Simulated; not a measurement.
# linear Re chain under tension and compression

Does stretching change the magnetism or the channel count of the linear Re chain?

Main program and level: unnamed code; DFT PBE, plane waves, PAW; relaxation of a chain's period, in the first sound run; inputs show where later runs differ.

### 1. Set-up

The cell holds 1 atom: 1 Re. Cell: a = 7.500 Å, b = 7.500 Å, c = 2.809 Å, α = 90.0°, β = 90.0°, γ = 90.0°. Vacuum lies along a and b. The structure's axis is c.

As a file:

```cif
data_structure
_symmetry_space_group_name_H-M 'P 1'
_symmetry_Int_Tables_number 1
_cell_length_a 7.5000
_cell_length_b 7.5000
_cell_length_c 2.8086
_cell_angle_alpha 90.000
_cell_angle_beta 90.000
_cell_angle_gamma 90.000
_cell_volume 157.98
loop_
_atom_site_label
_atom_site_type_symbol
_atom_site_fract_x
_atom_site_fract_y
_atom_site_fract_z
_atom_site_occupancy
Re1 Re 0.50000 0.50000 0.00000 1
```

### 2. Relaxing the period

Band widths follow the bond lengths, so the chain is relaxed first. The atoms and the third cell vector are free; the box across stays fixed as vacuum. Moments are seeded so that a magnetic state can form if it lies lower. A Fermi-Dirac smearing is set since the result may be a metal. The pressure printed is a third of the stress's trace over the whole box, vacuum included; only the stress along the axis is relaxed.

File input.yaml:

```yaml
crystal:
  lattice:
    - [7.5, 0.0, 0.0]
    - [0.0, 7.5, 0.0]
    - [0.0, 0.0, 2.8086]
  atoms:
    - { symbol: Re, position: [0.5, 0.5, 0.0], spin: 2.0 }
magnetization:
  spin_polarized: true
kpoints:
  mp_grid: { grid: [1, 1, 29] }
scf:
  occupations: { method: fermi_dirac, width: 0.05 }
hamiltonian:
  xc: pbe
relax:
  cell: { fix: [a, b, alpha, beta, gamma] }
  max_steps: 60
```

Started as:

```sh
$ dft run input.yaml --threads 4 --pin off --max-ram 8192MiB --backend cpu --events-out ev --progress --plain --runs-dir out
```

The runs that follow: the chain at a fixed length, period over the relaxed period 0.88, k-mesh 1×1×38; the chain at a fixed length, period over the relaxed period 0.92, k-mesh 1×1×37; the chain at a fixed length, period over the relaxed period 0.96, k-mesh 1×1×35; the chain at a fixed length, period over the relaxed period 1, k-mesh 1×1×34; the chain at a fixed length, period over the relaxed period 1.04, k-mesh 1×1×33; at a set period, period over the relaxed period 1.08, k-mesh 1×1×31; the chain at a fixed length, period over the relaxed period 1.13, k-mesh 1×1×30; at a set period, period over the relaxed period 1.2, k-mesh 1×1×28; the chain at a fixed length, period over the relaxed period 1.3, k-mesh 1×1×26; comparing the runs; A varied input.

What does the calculation give for the conductance at period × 0.88, conductance at period × 1.0, absolute moment at period × 0.88 and absolute moment at period × 1.0?

In these runs no moment survives at the shortest period, and one is present from a factor of 1.04 on: longer bonds narrow the bands, which favours exchange splitting. The conductance goes from 6.00 G₀ at the shortest period to 2.00 G₀ at the longest, while the magnetic state changes too. The relaxation ended on 2.61 μB and the later run at its final period on 0.00 μB; the two differ in mesh and start, so the moment is sensitive to these here.

| Property | Result |
| --- | --- |
| relaxed cell length | 2.394 Å |
| conductance at period × 0.88 | 6.00 G₀ |
| conductance at period × 1.0 | 6.00 G₀ |
| conductance at period × 1.13 | 3.50 G₀ |
| absolute moment at period × 0.88 | 0 μB |
| absolute moment at period × 1.0 | 0 μB |
| absolute moment at period × 1.3 | 4.58 μB |

At 0.92 times the period the energy lies 194 meV a cell under that at the relaxed period, so the relaxed period is not the lowest point of this series. Transport is coherent and elastic here: the atoms are frozen, so scattering by vibrations plays no part. Spin-orbit coupling is left out, which matters for the bands of heavy atoms. No search over magnetic orders was made; another may lie lower. For the perfect chain only parallel moments were started; its antiparallel and spiral orders were not tested. Conductances of a perfect chain off the multiples of half a G0 come from band edges within the thermal window; the square box also splits pairs of bands that an isolated chain keeps degenerate, which moves such edges. The lead's cell of one atom keeps the chain straight and evenly spaced; a zigzag or dimerised form may lie lower.

Wall times in the study that this comes from, which may hold more runs than are used here (Re, 1 atom), all on 4 threads of Arm Neoverse V2, shared host:

| run | level | k-mesh | cutoff | wall time |
| --- | --- | --- | --- | --- |
| cell relaxation | PBE, spin-polarised | 1×1×29 | 420 eV | 6.8 s |
| SCF and transmission | PBE, spin-polarised | 1×1×38 | 420 eV | 24 s |
| SCF and transmission | PBE, spin-polarised | 1×1×37 | 420 eV | 18 s |
| SCF and transmission | PBE, spin-polarised | 1×1×35 | 420 eV | 18 s |
| SCF and transmission | PBE, spin-polarised | 1×1×34 | 420 eV | 21 s |
| SCF and transmission | PBE, spin-polarised | 1×1×33 | 420 eV | 30 s |
| SCF and transmission | PBE, spin-polarised | 1×1×31 | 420 eV | 28 s |
| SCF and transmission | PBE, spin-polarised | 1×1×30 | 420 eV | 27 s |
| SCF and transmission | PBE, spin-polarised | 1×1×28 | 420 eV | 16 s |
| SCF and transmission | PBE, spin-polarised | 1×1×26 | 420 eV | 17 s |
| SCF and transmission (ended with an error) | PBE | 1×1×34 | – | 0.04 s |

[Logs are printed without paths, hosts, clocks, repeated set-up lines and the standing remarks that a program may print on its own settings, such as how far it seeks lower states.]

[Hosts, paths, dates, database ids (printed as entryN), source tags and the programs' standing remarks are cut or masked in the printed files.]
